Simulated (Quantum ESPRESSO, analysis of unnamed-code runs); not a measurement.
## BN (P6_3mc):H_N (+1), modes by finite differences (Quantum ESPRESSO)

Aim: the highest vibrational modes at H_N in BN (P6_3mc), charge +1, from forces under small displacements. Model: a cell of 128 host atoms with 1 N taken out and 1 H put in.

Main program and level: Quantum ESPRESSO 7.5; Quantum ESPRESSO plane-wave DFT, PBEsol, GBRV 1.5 PBEsol potentials; relaxation and finite-displacement force constants of a defect supercell.

### 1. Starting point

The cell holds 128 atoms: 64 B, 63 N and 1 H. Its edges and angles: a = 12.177 Å, b = 12.177 Å, c = 9.828 Å, α = 126.2°, β = 126.2°, γ = 92.6°. It derives from BN. Nearest the centre at fractional (0.552, 0.385, 0.500): H94 at 0.02 Å, B4 at 1.55 Å, B82 at 1.56 Å, B113 at 1.57 Å, B24 at 1.60 Å, N16 at 2.52 Å, N125 at 2.54 Å, N111 at 2.54 Å. The cell carries charge +1.

The host's cell was relaxed beforehand at this level; the supercell's shortest repeat is 9.8 Å, and it is sampled at the zone centre.

### 2. Relaxation

Harmonic modes want a structure without forces; the start is slightly displaced and has no symmetry.

pw.in reads:

```
&CONTROL
  calculation = 'relax'
  prefix = 'pwscf'
  outdir = './tmp'
  pseudo_dir = './pseudo'
  tprnfor = .true.
  disk_io = 'low'
  nstep = 90
  forc_conv_thr = 0.00047
  etot_conv_thr = 0.0001
/
&SYSTEM
  ibrav = 0
  nat = 128
  ntyp = 3
  ecutwfc = 45
  ecutrho = 360
  nbnd = 262
  occupations = 'smearing'
  smearing = 'fd'
  degauss = 0.00073499
  nspin = 2
  starting_magnetization(1) = 0.1667
  starting_magnetization(2) = 0.1
  starting_magnetization(3) = 0.5
  tot_magnetization = 1
  tot_charge = 1
  nosym = .true.
/
&ELECTRONS
  conv_thr = 1d-07
  electron_maxstep = 100
  mixing_beta = 0.3
/
&IONS
  ion_dynamics = 'bfgs'
/
ATOMIC_SPECIES
B     10.8100 b_pbesol_v1.4.uspp.F.UPF
N     14.0070 n_pbesol_v1.2.uspp.F.UPF
H      1.0080 h_pbesol_v1.4.uspp.F.UPF
CELL_PARAMETERS angstrom
  -7.6266155034    4.4032285547    8.4104861572
   7.6266155034   -4.4032285547    8.4104861572
   2.5422051678    4.4032285547   -8.4104861572
ATOMIC_POSITIONS crystal
B      0.1671223344    0.0835362230    0.2507650926
B      0.1651992096    0.3309392193   -0.0024753678
B      0.4187018038    0.0843156300    0.0035128918
B      0.4180105408    0.3333446070    0.2503362579
B      0.2069134959    0.0411949232   -0.0022217970
B      0.2058267723    0.2913307096    0.2475912477
B      0.4546856231    0.0363128666    0.2439008154
[... 3 atom lines left out ...]
N      0.2587892133    0.1736054917    0.2465222682
[... 3 atom lines left out ...]
N      0.3034834687    0.1349450475   -0.0016125426
N      0.3037122729    0.3840316925    0.2499134852
[... 7 atom lines left out ...]
B      0.4578495827    0.2894599740    0.5004806269
[... 3 atom lines left out ...]
N      0.2609684240    0.4268866841    0.5004528870
[... 12 atom lines left out ...]
N      0.0093630912    0.6766646750   -0.0013783083
[... 2 atom lines left out ...]
N      0.2597300860    0.9282329146   -0.0010439342
[... 6 atom lines left out ...]
B      0.4158019189    0.5817223269    0.4981410249
[... 3 atom lines left out ...]
B      0.4558618618    0.5425095419    0.7483609136
[... 17 atom lines left out ...]
N      0.5097738334    0.1760449319   -0.0002641293
N      0.5093251790    0.4239010588    0.2473416548
[... 1 atom line left out ...]
N      0.7582036752    0.4263123752   -0.0019279235
N      0.5508060974    0.1334210184    0.2462609945
[... 4 atom lines left out ...]
B      0.6673923473    0.3344259986    0.4993767984
[... 3 atom lines left out ...]
B      0.7105907743    0.2915737662    0.7515010290
[... 2 atom lines left out ...]
N      0.5107359530    0.1754288360    0.4997675217
N      0.5081878589    0.4275503753    0.7483660658
[... 1 atom line left out ...]
N      0.7603741143    0.4295896665    0.5009698118
[... 1 atom line left out ...]
H      0.5513235039    0.3844956436    0.5001221271
[... 1 atom line left out ...]
N      0.8034960447    0.3873275881    0.7504791197
[... 2 atom lines left out ...]
B      0.9172377197    0.5847971022    0.0012681137
[... 1 atom line left out ...]
B      0.7094188125    0.5445091577    0.0036498468
[... 9 atom lines left out ...]
N      0.8008646869    0.6339902257   -0.0008990775
[... 1 atom line left out ...]
B      0.6662799830    0.5856052438    0.7495742524
[... 3 atom lines left out ...]
B      0.7061570074    0.5417083340    0.4990085067
B      0.7088391769    0.7911800658    0.7500030268
B      0.9587634485    0.5421605715    0.7510744928
[... 1 atom line left out ...]
N      0.5141900991    0.6800060141    0.5055227241
[... 1 atom line left out ...]
N      0.7588376746    0.6738326353    0.7435284575
[... 1 atom line left out ...]
N      0.5515538637    0.6349176345    0.7477180868
[... 2 atom lines left out ...]
N      0.8013139241    0.8828497276    0.7485986782
K_POINTS gamma
```

Started as:

```
> OMP_NUM_THREADS=1 mpirun -n 4 pw.x -in pw.in > pw.out
```

The program printed:

```text
[shortened: banners, details of potentials and solvers, and blank lines are left out]
     gamma-point specific algorithms are used
     one sub-group per band group will be used
     scalapack distributed-memory algorithm (size of sub-group:  2*  2 procs)
     bravais-lattice index     =            0
     lattice parameter (alat)  =      23.0120  a.u.
     unit-cell volume          =    5082.6419 (a.u.)^3
     number of atoms/cell      =          128
     number of atomic types    =            3
     number of electrons       =       507.00 (up: 254.00, down: 253.00)
     number of Kohn-Sham states=          262
     kinetic-energy cutoff     =      45.0000  Ry
     charge density cutoff     =     360.0000  Ry
     scf convergence threshold =      1.0E-07
     mixing beta               =       0.3000
     number of iterations used =            8  plain     mixing
     energy convergence thresh.=      1.0E-04
     force convergence thresh. =      4.7E-04
     Exchange-correlation= SLA  PW   PSX  PSC
                           (   1   4  10   8   0   0   0)
     nstep                     =           90
     crystal axes: (cart. coord. in units of alat)
               a(1) = (  -0.626291   0.361589   0.690661 )
               a(2) = (   0.626291  -0.361589   0.690661 )
               a(3) = (   0.208764   0.361589  -0.690661 )
     PseudoPot. # 1 for B  read from file:
     b_pbesol_v1.4.uspp.F.UPF
     Pseudo is Ultrasoft + core correction, Zval =  3.0
     PseudoPot. # 2 for N  read from file:
     n_pbesol_v1.2.uspp.F.UPF
     Pseudo is Ultrasoft + core correction, Zval =  5.0
     PseudoPot. # 3 for H  read from file:
     h_pbesol_v1.4.uspp.F.UPF
     Pseudo is Ultrasoft, Zval =  1.0
     atomic species   valence    mass     pseudopotential
     B                 3.00    10.81000     B ( 1.00)
     N                 5.00    14.00700     N ( 1.00)
     H                 1.00     1.00800     H ( 1.00)
     Starting magnetic structure
     atomic species   magnetization
     B               0.167
     N               0.100
     H               0.500
     No symmetry found
     site n.     atom                  positions (alat units)
         1        B      tau(   1) = (   0.0000014   0.1208978  -0.0000736  )
         2        B      tau(   2) = (   0.1032847  -0.0608248   0.3443733  )
         3        B      tau(   3) = (  -0.2086896   0.1221806   0.3449885  )
         4        B      tau(   4) = (  -0.0007644   0.1211331   0.3460344  )
[...]
number of k points=     1  Fermi-Dirac smearing, width (Ry)=  0.0007
                       cart. coord. in units 2pi/alat
        k(    1) = (   0.0000000   0.0000000   0.0000000), wk =   1.0000000
     Dense  grid:   293045 G-vectors     FFT dimensions: ( 144, 144, 120)
     Smooth grid:   103611 G-vectors     FFT dimensions: ( 100, 100,  80)
     Generating pointlists ...
     new r_m :   0.0510 (alat units)  1.1727 (a.u.) for type    1
     new r_m :   0.0510 (alat units)  1.1727 (a.u.) for type    2
     new r_m :   0.0529 (alat units)  1.2172 (a.u.) for type    3
     starting charge     507.9813, renormalised to     507.0000
     Self-consistent Calculation
     iteration #  1     ecut=    45.00 Ry     beta= 0.30
     total energy              =   -1685.36353076 Ry
     estimated scf accuracy    <      14.94098505 Ry
     total magnetization       =     1.00 Bohr mag/cell
     absolute magnetization    =     1.99 Bohr mag/cell
     iteration #  2     ecut=    45.00 Ry     beta= 0.30
     total energy              =   -1685.92284560 Ry
     estimated scf accuracy    <       2.73814128 Ry
     total magnetization       =     1.00 Bohr mag/cell
[...]
c_bands:  1 eigenvalues not converged
[...]
[... 106 further cycles ...]
[...]
iteration #  5     ecut=    45.00 Ry     beta= 0.30
     total energy              =   -1686.62309669 Ry
     estimated scf accuracy    <          4.1E-09 Ry
     total magnetization       =     1.00 Bohr mag/cell
     absolute magnetization    =     1.10 Bohr mag/cell
     iteration #  6     ecut=    45.00 Ry     beta= 0.30
     Magnetic moment per site  (integrated on atomic sphere of radius R)
     atom   1 (R=0.042)  charge=  0.5235  magn=  0.0021
     atom   2 (R=0.042)  charge=  0.5165  magn=  0.0008
     atom   3 (R=0.042)  charge=  0.5195  magn=  0.0006
     atom   4 (R=0.042)  charge=  0.5217  magn=  0.0310
[...]
End of self-consistent calculation
 ------ SPIN UP ------------
          k = 0.0000 0.0000 0.0000 ( 12938 PWs)   bands (ev):
    -9.1935  -7.9143  -7.8481  -7.7679  -7.7130  -7.6702  -7.5381  -7.5356
    -7.5130  -7.5032  -7.4491  -7.4483  -7.2967  -6.5349  -6.4931  -6.4745
    -6.3817  -5.5362  -5.5161  -5.3644  -5.3049  -5.2873  -5.2450  -5.1976
    -5.1818  -5.1693  -5.1620  -5.1530  -5.0938  -5.0637  -5.0623  -5.0221
[...]
------ SPIN DOWN ----------
          k = 0.0000 0.0000 0.0000 ( 12938 PWs)   bands (ev):
    -9.1860  -7.9053  -7.8436  -7.7556  -7.7094  -7.6563  -7.5360  -7.5316
    -7.5056  -7.4975  -7.4472  -7.4468  -7.2744  -6.5267  -6.4875  -6.4673
    -6.3749  -5.5268  -5.5073  -5.3534  -5.2916  -5.2843  -5.2329  -5.1925
    -5.1737  -5.1672  -5.1574  -5.1452  -5.0901  -5.0604  -5.0597  -5.0160
[...]
the spin up/dw Fermi energies are    14.5122   12.8118 ev
!    total energy              =   -1686.62309669 Ry
     estimated scf accuracy    <          6.4E-10 Ry
     smearing contrib. (-TS)   =       0.00000000 Ry
     internal energy E=F+TS    =   -1686.62309669 Ry
     The total energy is F=E-TS. E is the sum of the following terms:
     one-electron contribution =     268.72681563 Ry
     hartree contribution      =     236.07824374 Ry
     xc contribution           =    -536.72841937 Ry
     ewald contribution        =   -1654.69973669 Ry
     total magnetization       =     1.00 Bohr mag/cell
     absolute magnetization    =     1.10 Bohr mag/cell
     convergence has been achieved in   6 iterations
     Forces acting on atoms (cartesian axes, Ry/au):
     atom    1 type  1   force =     0.00001174    0.00019035   -0.00002331
     atom    2 type  1   force =    -0.00013532    0.00002975    0.00002375
     atom    3 type  1   force =    -0.00020193    0.00009888   -0.00006425
     atom    4 type  1   force =    -0.00008986   -0.00019642   -0.00016048
[...]
Total force =     0.002109     Total SCF correction =     0.000043
     Energy error            =      1.2E-05 Ry
     Gradient error          =      5.7E-04 Ry/Bohr
     number of scf cycles    =  15
     number of bfgs steps    =  14
     energy             old  =   -1686.6230846939 Ry
     energy             new  =   -1686.6230966940 Ry
     CASE: energy            _new < energy            _old
     new trust radius        =       0.0011872288 bohr
     new conv_thr            =       0.0000000010 Ry
ATOMIC_POSITIONS (crystal)
B                0.1645686998        0.0816205941        0.2483546276
B                0.1657334048        0.3329474476       -0.0028680719
B                0.4174996157        0.0840361174       -0.0001327381
B                0.4046082478        0.3297749364        0.2236128257
[...]
Generating pointlists ...
     Self-consistent Calculation
     iteration #  1     ecut=    45.00 Ry     beta= 0.30
     total energy              =   -1686.62310229 Ry
     estimated scf accuracy    <       0.00000190 Ry
     total magnetization       =     1.00 Bohr mag/cell
     absolute magnetization    =     1.10 Bohr mag/cell
     iteration #  2     ecut=    45.00 Ry     beta= 0.30
     total energy              =   -1686.62310215 Ry
     estimated scf accuracy    <       0.00000060 Ry
     total magnetization       =     1.00 Bohr mag/cell
[...]
iteration #  5     ecut=    45.00 Ry     beta= 0.30
     total energy              =   -1686.62310223 Ry
     estimated scf accuracy    <          2.2E-09 Ry
     total magnetization       =     1.00 Bohr mag/cell
     absolute magnetization    =     1.10 Bohr mag/cell
     iteration #  6     ecut=    45.00 Ry     beta= 0.30
     Magnetic moment per site  (integrated on atomic sphere of radius R)
     atom   1 (R=0.042)  charge=  0.5235  magn=  0.0021
     atom   2 (R=0.042)  charge=  0.5165  magn=  0.0008
     atom   3 (R=0.042)  charge=  0.5196  magn=  0.0006
     atom   4 (R=0.042)  charge=  0.5217  magn=  0.0310
[...]
End of self-consistent calculation
 ------ SPIN UP ------------
          k = 0.0000 0.0000 0.0000 ( 12938 PWs)   bands (ev):
    -9.1935  -7.9141  -7.8481  -7.7677  -7.7131  -7.6700  -7.5381  -7.5360
    -7.5131  -7.5027  -7.4492  -7.4482  -7.2966  -6.5349  -6.4931  -6.4745
    -6.3817  -5.5362  -5.5160  -5.3642  -5.3053  -5.2872  -5.2449  -5.1972
    -5.1818  -5.1690  -5.1619  -5.1526  -5.0940  -5.0636  -5.0626  -5.0217
[...]
------ SPIN DOWN ----------
          k = 0.0000 0.0000 0.0000 ( 12938 PWs)   bands (ev):
    -9.1860  -7.9052  -7.8435  -7.7555  -7.7095  -7.6561  -7.5360  -7.5320
    -7.5057  -7.4970  -7.4471  -7.4469  -7.2744  -6.5266  -6.4874  -6.4674
    -6.3749  -5.5268  -5.5072  -5.3533  -5.2921  -5.2843  -5.2329  -5.1921
    -5.1737  -5.1669  -5.1574  -5.1449  -5.0902  -5.0604  -5.0599  -5.0157
[...]
the spin up/dw Fermi energies are    14.5119   12.8115 ev
!    total energy              =   -1686.62310223 Ry
     estimated scf accuracy    <          3.0E-10 Ry
     smearing contrib. (-TS)   =       0.00000000 Ry
     internal energy E=F+TS    =   -1686.62310223 Ry
     The total energy is F=E-TS. E is the sum of the following terms:
     one-electron contribution =     268.73007036 Ry
     hartree contribution      =     236.07686196 Ry
     xc contribution           =    -536.72813383 Ry
     ewald contribution        =   -1654.70190073 Ry
     total magnetization       =     1.00 Bohr mag/cell
     absolute magnetization    =     1.10 Bohr mag/cell
     convergence has been achieved in   6 iterations
     Forces acting on atoms (cartesian axes, Ry/au):
     atom    1 type  1   force =    -0.00001585    0.00005247    0.00006245
     atom    2 type  1   force =    -0.00005619    0.00007922    0.00006050
     atom    3 type  1   force =    -0.00004203    0.00005468   -0.00006652
     atom    4 type  1   force =     0.00000564   -0.00019531   -0.00011741
[...]
Total force =     0.001388     Total SCF correction =     0.000035
     Energy error            =      5.5E-06 Ry
     Gradient error          =      3.3E-04 Ry/Bohr
     bfgs converged in  16 scf cycles and  15 bfgs steps
     (criteria: energy <  1.0E-04 Ry, force <  4.7E-04 Ry/Bohr)
     End of BFGS Geometry Optimization
     Final energy             =   -1686.6231022320 Ry
Begin final coordinates
ATOMIC_POSITIONS (crystal)
B                0.1645686998        0.0816205941        0.2483546276
B                0.1657334048        0.3329474476       -0.0028680719
B                0.4174996157        0.0840361174       -0.0001327381
B                0.4046082478        0.3297749364        0.2236128257
[...]
End final coordinates
   JOB DONE.
```

It took 35 min on 4 MPI ranks of Intel Xeon Platinum 8259CL at 2.50GHz (Skylake/Cascade Lake), shared host; peak memory 1.9 GiB.

[end of part 1 of 2]

[Logs are printed without paths, hosts, clocks, repeated set-up lines and the standing remarks that a program may print on its own settings, such as how far it seeks lower states.]

[Hosts, paths, dates, database ids (printed as entryN), source tags and the programs' standing remarks are cut or masked in the printed files.]
